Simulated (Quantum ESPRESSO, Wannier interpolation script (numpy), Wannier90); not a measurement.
# 2H NiSSe monolayer: intrinsic spin Hall effect, part 2 of 3

How well does 2H NiSSe monolayer turn a charge current into a spin current?

Quantum ESPRESSO and Wannier90; PBE, plane waves, spinors with spin–orbit coupling; Wannier interpolation.

So far. Step 3 (Relaxation): Over 14 geometries the lattice constant goes from 3.211 to 3.338 Å and the thickness between the outer atoms from 2.81 to 2.62 Å; the total force ends at 0.012 eV/Å. Step 4 (Self-consistent run): The run, held to time reversal, converged; its Fermi energy lies at 0.60 eV on this program's zero.

### Step 8. Wannier90

Level of this step: PBE plane-wave DFT on spinors with spin-orbit coupling, PseudoDojo norm-conserving fully relativistic potentials; Wannier functions (Wannier90).

The subspace is chosen for smoothness across the zone with the frozen states kept; with no localisation steps the functions are the projections of the trial orbitals on that subspace.

w.win

```
num_wann = 28
num_bands = 94
exclude_bands = 1-18
dis_win_max = 21.41
dis_froz_max = 3.6
dis_num_iter = 100
dis_conv_tol = 1e-7
dis_mix_ratio = 0.8
num_iter = 0
conv_tol = 1e-6
conv_window = 4
num_print_cycles = 50
guiding_centres = true
spinors = true
spn_formatted = true
write_u_matrices = true
begin projections
f=0.000000,0.000000,0.506577:s;d
f=0.333333,0.666667,0.578225:s;p
f=0.333333,0.666667,0.415198:s;p
end projections
begin unit_cell_cart
ang
 3.33810570 0.00000000 0.00000000
 -1.66905285 2.89088434 0.00000000
 0.00000000 0.00000000 16.06000000
end unit_cell_cart
begin atoms_frac
Ni 0.00000000 0.00000000 0.50657663
S 0.33333333 0.66666667 0.57822492
Se 0.33333333 0.66666667 0.41519845
end atoms_frac
mp_grid = 5 5 1
begin kpoints
 0.0000000000 0.0000000000 0.0000000000
 0.0000000000 0.2000000000 0.0000000000
 0.0000000000 0.4000000000 0.0000000000
 ... (the rest of the uniform mesh)
end kpoints
```

Command:

```console
$ OMP_NUM_THREADS=1 mpirun -n 4 wannier90.x w > wannier90.out
```

Output:

```text
[excerpt: banners, tables of k-points and intermediate centres left out]
                                    SYSTEM
                                    ------
                              Lattice Vectors (Ang)
                    a_1     3.338106   0.000000   0.000000
                    a_2    -1.669053   2.890884   0.000000
                    a_3     0.000000   0.000000  16.060000
                   Unit Cell Volume:     154.98024  (Ang^3)
                        Reciprocal-Space Vectors (Ang^-1)
                    b_1     1.882261   1.086724  -0.000000
                    b_2     0.000000   2.173447   0.000000
                    b_3     0.000000  -0.000000   0.391232
 *----------------------------------------------------------------------------*
 |   Site       Fractional Coordinate          Cartesian Coordinate (Ang)     |
 +----------------------------------------------------------------------------+
 | ni   1   0.00000   0.00000   0.50658   |    0.00000   0.00000   8.13562    |
 | s    1   0.33333   0.66667   0.57822   |   -0.00000   1.92726   9.28629    |
 | se   1   0.33333   0.66667   0.41520   |   -0.00000   1.92726   6.66809    |
 *----------------------------------------------------------------------------*
                                ------------
[... cut ...]
  WF centre and spread   10  ( -0.000000, -0.019441,  8.140115 )     0.57961627
  WF centre and spread   11  ( -0.000000,  0.019455,  8.140115 )     0.57961641
  WF centre and spread   12  ( -0.000000,  0.019455,  8.140115 )     0.57961641
  WF centre and spread   13  ( -0.000016,  1.927266,  9.241794 )     1.21633702
  WF centre and spread   14  ( -0.000016,  1.927266,  9.241794 )     1.21633702
  WF centre and spread   15  ( -0.000000,  1.927256,  9.315130 )     1.64008436
  WF centre and spread   16  ( -0.000000,  1.927256,  9.315130 )     1.64008436
  WF centre and spread   17  (  0.000017,  2.005100,  9.150502 )     1.81393481
  WF centre and spread   18  (  0.000017,  2.005100,  9.150502 )     1.81393481
  WF centre and spread   19  (  0.000000,  1.846147,  9.150502 )     1.81407454
  WF centre and spread   20  (  0.000000,  1.846147,  9.150502 )     1.81407454
  WF centre and spread   21  ( -0.000015,  1.927265,  6.683313 )     1.06499730
  WF centre and spread   22  ( -0.000015,  1.927265,  6.683313 )     1.06499730
  WF centre and spread   23  ( -0.000001,  1.927257,  6.582563 )     1.80882643
  WF centre and spread   24  ( -0.000001,  1.927257,  6.582563 )     1.80882643
  WF centre and spread   25  (  0.000011,  1.851387,  6.686769 )     1.62480879
  WF centre and spread   26  (  0.000011,  1.851387,  6.686769 )     1.62480879
  WF centre and spread   27  ( -0.000002,  2.005552,  6.686767 )     1.62497851
  WF centre and spread   28  ( -0.000002,  2.005552,  6.686767 )     1.62497851
  Sum of centres and spreads ( -0.000047, 30.834601,222.950669 )    34.54784736
         Spreads (Ang^2)       Omega I      =    23.182718394
        ================       Omega D      =     0.038257491
                               Omega OD     =    11.326871404
    Final Spread (Ang^2)       Omega Total  =    34.547847289
 Writing checkpoint file w.chk... done
 *---------------------------------------------------------------------------*
 |                               PLOTTING                                    |
 *---------------------------------------------------------------------------*
 *===========================================================================*
 *===========================================================================*
 All done: wannier90 exiting
```

Wannier90's subspace iteration was stopped at its cap, which is common practice; the check of the interpolation is the first test of the model.

Read from the output:

```
gauge-invariant spread : 23.18 Å²
diagonal spread        : 0.03826 Å²
off-diagonal spread    : 11.33 Å²
total spread           : 34.55 Å²
```

### Step 9. Check of the interpolation

Before any sum the model is held against the path.

w.win

```
(the same file with)
geninterp = true
```

Command:

```console
$ OMP_NUM_THREADS=1 postw90.x w > geninterp.out
```

Output:

```text
[excerpt: banners, tables of k-points and intermediate centres left out]
                                    SYSTEM
                                    ------
                              Lattice Vectors (Ang)
                    a_1     3.338106   0.000000   0.000000
                    a_2    -1.669053   2.890884   0.000000
                    a_3     0.000000   0.000000  16.060000
                   Unit Cell Volume:     154.98024  (Ang^3)
                        Reciprocal-Space Vectors (Ang^-1)
                    b_1     1.882261   1.086724  -0.000000
                    b_2     0.000000   2.173447   0.000000
                    b_3     0.000000  -0.000000   0.391232
 *----------------------------------------------------------------------------*
 |   Site       Fractional Coordinate          Cartesian Coordinate (Ang)     |
 +----------------------------------------------------------------------------+
 | ni   1   0.00000   0.00000   0.50658   |    0.00000   0.00000   8.13562    |
 | s    1   0.33333   0.66667   0.57822   |   -0.00000   1.92726   9.28629    |
 | se   1   0.33333   0.66667   0.41520   |   -0.00000   1.92726   6.66809    |
 *----------------------------------------------------------------------------*
 *-------------------------------- POSTW90 -----------------------------------*
 |  Number of Wannier Functions               :                28             |
 |  Number of electrons per state             :                 1             |
 |  Scissor shift applied to conduction bands :             0.000             |
 |  Number of valence bands                   :       not defined             |
 |  Fermi energy (eV)                         :             0.000             |
 |  Output verbosity (1=low, 5=high)          :                 1             |
[... cut ...]
 *----------------------------------------------------------------------------*
 *----------------------------------------------------------------------------*
 *------------------------Generic Band Interpolation--------------------------*
 |  Compute Properties at given k-points      :                 T             |
 |  Calculate band gradients                  :                 F             |
 |  Write data into a single file             :                 T             |
 *----------------------------------------------------------------------------*
 *---------------------------------- K-MESH ----------------------------------*
 +----------------------------------------------------------------------------+
 |                    Distance to Nearest-Neighbour Shells                    |
 |                    ------------------------------------                    |
 |          Shell             Distance (Ang^-1)          Multiplicity         |
 |          -----             -----------------          ------------         |
 +----------------------------------------------------------------------------+
 | The b-vectors are chosen automatically                                     |
 | The following shells are used:                       1,  2                 |
 +----------------------------------------------------------------------------+
 |                        Shell   # Nearest-Neighbours                        |
 |                        -----   --------------------                        |
 |                          1               2                                 |
 |                          2               6                                 |
 +----------------------------------------------------------------------------+
 | Completeness relation is fully satisfied [Eq. (B1), PRB 56, 12847 (1997)]  |
 +----------------------------------------------------------------------------+
 |                  b_k Vectors (Ang^-1) and Weights (Ang^2)                  |
 |                  ----------------------------------------                  |
 |            No.         b_k(x)      b_k(y)      b_k(z)        w_b           |
 |            ---        --------------------------------     --------        |
 +----------------------------------------------------------------------------+
 |                           b_k Directions (Ang^-1)                          |
 |                           -----------------------                          |
 |            No.           x           y           z                         |
 |            ---        --------------------------------                     |
 +----------------------------------------------------------------------------+
 Reading restart information from file w.chk :
 written on   at 00:28:54 ... done
 *---------------------------------------------------------------------------*
 |                      Generic Band Interpolation routines                  |
 *---------------------------------------------------------------------------*
 |                                All done.                                  |
 *---------------------------------------------------------------------------*
 *===========================================================================*
 *===========================================================================*
 All done: postw90 exiting
```

Wannier model against the run's bands. The electronic bands at the labelled points (eV, zero at the Fermi level; # counts the bands kept):

```
  point    #15    #16    #17    #18    #19    #20   #21   #22
      Γ   0.76   0.76   0.76   0.76   0.96   0.96  1.25  1.25
halfway  -0.95  -0.94  -0.34  -0.33   0.13   0.17  1.04  1.05
      M  -1.64  -1.64  -1.33  -1.33   0.98   0.98  1.13  1.13
halfway  -2.02  -1.95  -1.15  -1.01   0.22   0.24  1.18  1.20
      K  -2.20  -2.17  -1.07  -0.91  -0.26  -0.25  1.29  1.32
halfway  -1.12  -1.08  -0.83  -0.76   0.07   0.13  0.88  0.89
      Γ   0.76   0.76   0.76   0.76   0.96   0.96  1.25  1.25
```

The same for DFT:

```
point    #15    #16    #17    #18    #19    #20   #21   #22
    Γ   0.76   0.76   0.76   0.76   0.96   0.96  1.25  1.25
    M  -1.65  -1.65  -1.34  -1.34   0.99   0.99  1.13  1.13
    K  -2.20  -2.16  -1.05  -0.89  -0.24  -0.23  1.29  1.31
    Γ   0.76   0.76   0.76   0.76   0.96   0.96  1.25  1.25
```

Numbers from this step:

* miss along the path near the Fermi energy, r.m.s.: 0.0095 eV
* miss along the path near the Fermi energy, largest: 0.0496 eV

[end of part 2 of 3]

[Logs and program files are shortened in this print: banners, set-up blocks, solver, clock and traceback lines can be left out without a mark of their own.]

[Logs are printed without paths, hosts, clocks, repeated set-up lines and the standing remarks that a program may print on its own settings, such as how far it seeks lower states.]

[Hosts, paths, dates, database ids (printed as entryN), source tags and the programs' standing remarks are cut or masked in the printed files.]

[Where a cell is said to come from a database of computed structures, the database is the Materials Project.]

[Lattice constants of own cells that a recipe calls measured were typed without a cited source.]

[This study's Quantum ESPRESSO runs used version 7.5.]
